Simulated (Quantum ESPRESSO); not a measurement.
# Bands by layer and vacuum level of an H-terminated C(111) film of 8 planes, part 4 of 4

Wanted: the bands by layer, the work function or ionisation potential, and valence spectra of an H-terminated C(111) film of 8 planes.

Quantum ESPRESSO 7.5; DFT, PBEsol, plane waves, ultrasoft GBRV pseudopotentials, scalar-relativistic.

So far, gap on the k-mesh (eV): step 2 (relaxing the atoms) 2.86; step 3 (self-consistent run) 2.86.

### Step 5. Bands by layer (continued)

A(k,E), top over k along the path and E. Zero: valence-band maximum.

Ten even steps from '_' (0.00 eV⁻¹) to '@' (1.55 eV⁻¹), each cell a mean:
```
--++++....--====::::----::--====--......::==####==++==----::
..::--**::__..::--++====++++::....--========..__::..__::::::
______..**::____::__..::::::..::--::..::++##**==--::::..____
__________##..____::..______..::......----__..--::__________
____________##::______::::::..__..__++**::..________________
______________##==__..............**--______________________
________________==%%..______..++%%..________________________
__________________..**%%**####::____________________________
____________________________________________________________
____________________________________________________________
____________________________________________________________
____________________________________________________________
______________________::--::________________________________
__________________..::......::..____________________________
______________..::--==@@@@@@##----__________________________
__________..::__..--**==**++====------______________________
________....____--======--==++------..--::__________________
______....__..--======..__..--==--..--..::--------..________
____......--==++++**--......--==%%**--==--..____..--::______
__::..--::..----==--..........--::------==++==--::__::==..__
++--++....::==----..__________..::..::::==------++++____==++
==##::..--------::______________::::..::::::----::::++--====
```
Columns: k along the path (Å⁻¹) from 0 to 3.93; rows upwards: E (eV) from -5.32 to 7.22.

A(k,E), middle over k along the path and E. Zero: valence-band maximum.

Values in eV⁻¹, 12 rows by 16 columns, each cell a mean:
```
0.55 0.56 0.34 0.92 1.03 1.23 1.47 1.37 0.48 0.36 0.33 0.36 0.33 0.60 0.31 0.44
0.02 0.06 0.15 0.03 0.07 0.16 0.17 0.23 0.49 0.48 0.50 0.66 1.03 0.69 0.27 0.02
0.00 0.00 0.01 0.05 0.03 0.05 0.06 0.05 0.04 0.10 0.37 0.53 0.36 0.02 0.01 0.00
0.00 0.00 0.00 0.01 0.06 0.07 0.05 0.06 0.07 0.04 0.01 0.01 0.01 0.01 0.00 0.00
0.00 0.00 0.00 0.00 0.01 0.03 0.07 0.05 0.01 0.00 0.00 0.00 0.00 0.00 0.00 0.00
0.00 0.00 0.00 0.00 0.01 0.01 0.02 0.01 0.01 0.00 0.00 0.00 0.00 0.00 0.00 0.00
0.00 0.00 0.00 0.01 0.01 0.06 0.83 0.30 0.02 0.01 0.01 0.00 0.00 0.00 0.00 0.00
0.00 0.00 0.01 0.03 0.45 1.20 1.20 1.40 0.89 0.10 0.01 0.01 0.01 0.00 0.00 0.00
0.00 0.01 0.22 0.53 0.72 0.94 0.92 0.90 0.92 1.16 0.55 0.03 0.02 0.01 0.00 0.00
0.01 0.21 0.33 0.39 0.87 1.33 1.19 1.34 0.97 0.42 0.74 1.10 1.12 0.66 0.04 0.01
0.23 0.44 0.33 1.07 1.04 0.82 0.27 0.43 1.08 1.12 0.55 0.50 0.32 0.55 0.80 0.21
1.34 0.66 0.91 0.73 0.74 0.06 0.01 0.02 0.47 0.66 0.99 0.48 0.39 0.46 0.31 1.18
```
Columns: k along the path (Å⁻¹) from 0 to 3.93; rows upwards: E (eV) from -5.32 to 7.22.

Peaks of A(k,E) at the labelled points: for each region the eleven nearest the zero at most, each over 6 % of that point's highest, and the highest may be left out; weight and spread sum the levels within three half widths or 0.3 eV, so near peaks share levels. Peaks of the spectral function, the first 40 of 69 rows:

| point | weight on | E (eV) | A (1/eV) | weight near the peak | rms spread of levels (eV) |
| --- | --- | --- | --- | --- | --- |
| K | total | -4.94 | 6.777 | 1 | 0 |
| K | total | -4.62 | 12.94 | 2 | 0 |
| K | total | 6.68 | 6.424 | 1 | 0 |
| K | top | -4.94 | 0.652 | 0.079 | 0 |
| K | top | -4.62 | 4.253 | 0.663 | 0 |
| K | top | 6.68 | 2.331 | 0.364 | 0 |
| K | middle | -4.94 | 5.472 | 0.843 | 0 |
| K | middle | -4.62 | 4.432 | 0.674 | 0 |
| K | middle | 6.68 | 1.763 | 0.272 | 0 |
| Γ | total | -3.68 | 6.297 | 1 | 0 |
| Γ | total | -2.26 | 12.86 | 2 | 0 |
| Γ | total | -1.7 | 12.54 | 2 | 0 |
| Γ | total | -1.04 | 7.385 | 3 | 0.085 |
| Γ | total | -0.86 | 13.28 | 3 | 0.085 |
| Γ | total | 0 | 12.81 | 2 | 0 |
| Γ | total | 2.86 | 7.602 | 2 | 0.051 |
| Γ | total | 2.96 | 7.689 | 2 | 0.051 |
| Γ | total | 3.88 | 6.302 | 1 | 0 |
| Γ | total | 4.74 | 6.405 | 1 | 0 |
| Γ | total | 6.12 | 6.721 | 1 | 0 |
| Γ | top | -3.68 | 2.116 | 0.337 | 0 |
| Γ | top | -2.26 | 1.777 | 0.272 | 0 |
| Γ | top | -1.7 | 4.282 | 0.687 | 0 |
| Γ | top | -1.04 | 2.117 | 0.999 | 0.081 |
| Γ | top | -0.86 | 4.743 | 0.999 | 0.081 |
| Γ | top | 0 | 2.126 | 0.33 | 0 |
| Γ | top | 2.86 | 3.236 | 0.794 | 0.05 |
| Γ | top | 2.96 | 2.827 | 0.794 | 0.05 |
| Γ | top | 3.88 | 0.925 | 0.145 | 0 |
| Γ | top | 4.74 | 1.413 | 0.22 | 0 |
| Γ | top | 6.12 | 2.035 | 0.31 | 0 |
| Γ | middle | -3.68 | 2.063 | 0.327 | 0 |
| Γ | middle | -2.26 | 9.303 | 1.456 | 0 |
| Γ | middle | -1.7 | 3.972 | 0.626 | 0 |
| Γ | middle | -1.04 | 3.148 | 1.002 | 0.09 |
| Γ | middle | -0.86 | 3.791 | 1.002 | 0.09 |
| Γ | middle | 0 | 8.556 | 1.34 | 0 |
| Γ | middle | 6.12 | 0.572 | 0.055 | 0 |
| Γ | middle | 6.44 | 8.498 | 1.326 | 0 |
| Γ | middle | 6.8 | 2.396 | 0.349 | 0 |

States with weight above 0.08 nearest the zero at K of the zone, within the window kept, -5.6 to 7.3 eV (levels that the program groups as degenerate share a row):

| E (eV) | weight, total | weight, top | weight, middle |
| --- | --- | --- | --- |
| -5.41 | 2.00 | 0.74 | 0.52 |
| -4.94 | 1.00 | 0.08 | 0.84 |
| -4.62 | 2.00 | 0.66 | 0.67 |
| 6.67 | 1.00 | 0.36 | 0.27 |

States with weight above 0.08 nearest the zero at Γ of the zone, within the window kept, -5.6 to 7.3 eV (levels that the program groups as degenerate share a row):

| E (eV) | weight, total | weight, top | weight, middle |
| --- | --- | --- | --- |
| -3.67 | 1.00 | 0.34 | 0.33 |
| -2.26 | 2.00 | 0.27 | 1.46 |
| -1.71 | 2.00 | 0.69 | 0.63 |
| -1.04 | 1.00 | 0.28 | 0.45 |
| -0.86 | 2.00 | 0.72 | 0.56 |
| 0.00 | 2.00 | 0.33 | 1.34 |
| 2.86 | 1.00 | 0.44 | 0.05 |
| 2.96 | 1.00 | 0.35 | 0.04 |
| 3.89 | 1.00 | 0.14 | 0.03 |
| 4.74 | 1.00 | 0.22 | 0.05 |

States with weight above 0.08 nearest the zero at M of the zone, within the window kept, -5.6 to 7.3 eV (levels that the program groups as degenerate share a row):

| E (eV) | weight, total | weight, top | weight, middle |
| --- | --- | --- | --- |
| -5.01 | 1.00 | 0.35 | 0.29 |
| -4.42 | 1.00 | 0.39 | 0.23 |
| -3.92 | 1.00 | 0.36 | 0.28 |
| -2.96 | 1.00 | 0.24 | 0.52 |
| -2.88 | 1.00 | 0.15 | 0.69 |
| 5.17 | 1.00 | 0.14 | 0.72 |
| 5.50 | 1.00 | 0.27 | 0.45 |
| 5.99 | 1.00 | 0.35 | 0.30 |
| 6.92 | 1.00 | 0.43 | 0.14 |
| 7.22 | 1.00 | 0.37 | 0.26 |

### Step 6. Results

| Quantity | Value |
| --- | --- |
| ionisation potential | 3.70 eV |
| electron affinity (Kohn–Sham) | 0.84 eV |
| states held at the top | 2.86 eV at Γ (44 % on each face) |

**Reading.** The valence top of an H-terminated C(111) film of 8 planes lies 3.70 eV below the vacuum and the lowest empty level 0.84 eV. The gap on the path is direct at Γ. 1 level of weight over 0.3 between −3.0 and 3.0 eV at the labelled points keeps to the outer layers (over 36 % in the top region, under 6 % in the middle), as surface states do; it lies at 2.86 eV (Γ), an empty state that only inverse or two-photon photoemission would see. The slab's own atoms span 6.6 Å, so bulk bands appear as a few quantum-well levels, and states of the two faces can mix. The affinity uses the Kohn–Sham gap, which is too small, so the true affinity is lower and the true ionisation potential usually higher.

Measured cost of this study's runs, whether or not they are used above (PBEsol, HC4, 10 atoms, cutoff 544.2 eV), on shared hosts:

| program | run | k-mesh | hardware | wall time |
| --- | --- | --- | --- | --- |
| Quantum ESPRESSO's pw.x | relaxation of atoms | 12×12×1 | 4 MPI ranks of Arm Neoverse V2 | 92 s |
| Quantum ESPRESSO's pw.x | SCF | 12×12×1 | 4 MPI ranks of Arm Neoverse V2 | 21 s |
| Quantum ESPRESSO's pp.x and average.x | post-processing | 12×12×1 | 1 thread of Arm Neoverse V2 | 1.2 s |
| Quantum ESPRESSO's pw.x | bands at fixed density | – | 4 MPI ranks of Arm Neoverse V2 | 17 s |

Each time is that of one step. Some steps read the files of earlier runs, which need not all be listed here.

[Logs are printed without paths, hosts, clocks, repeated set-up lines and the standing remarks that a program may print on its own settings, such as how far it seeks lower states.]

[Hosts, paths, dates, database ids (printed as entryN), source tags and the programs' standing remarks are cut or masked in the printed files.]

[Maps of the electrostatic potential energy from the unnamed code leave out the sawtooth potential of an applied field or a dipole correction, so their vacuum need not be flat; work functions include it.]
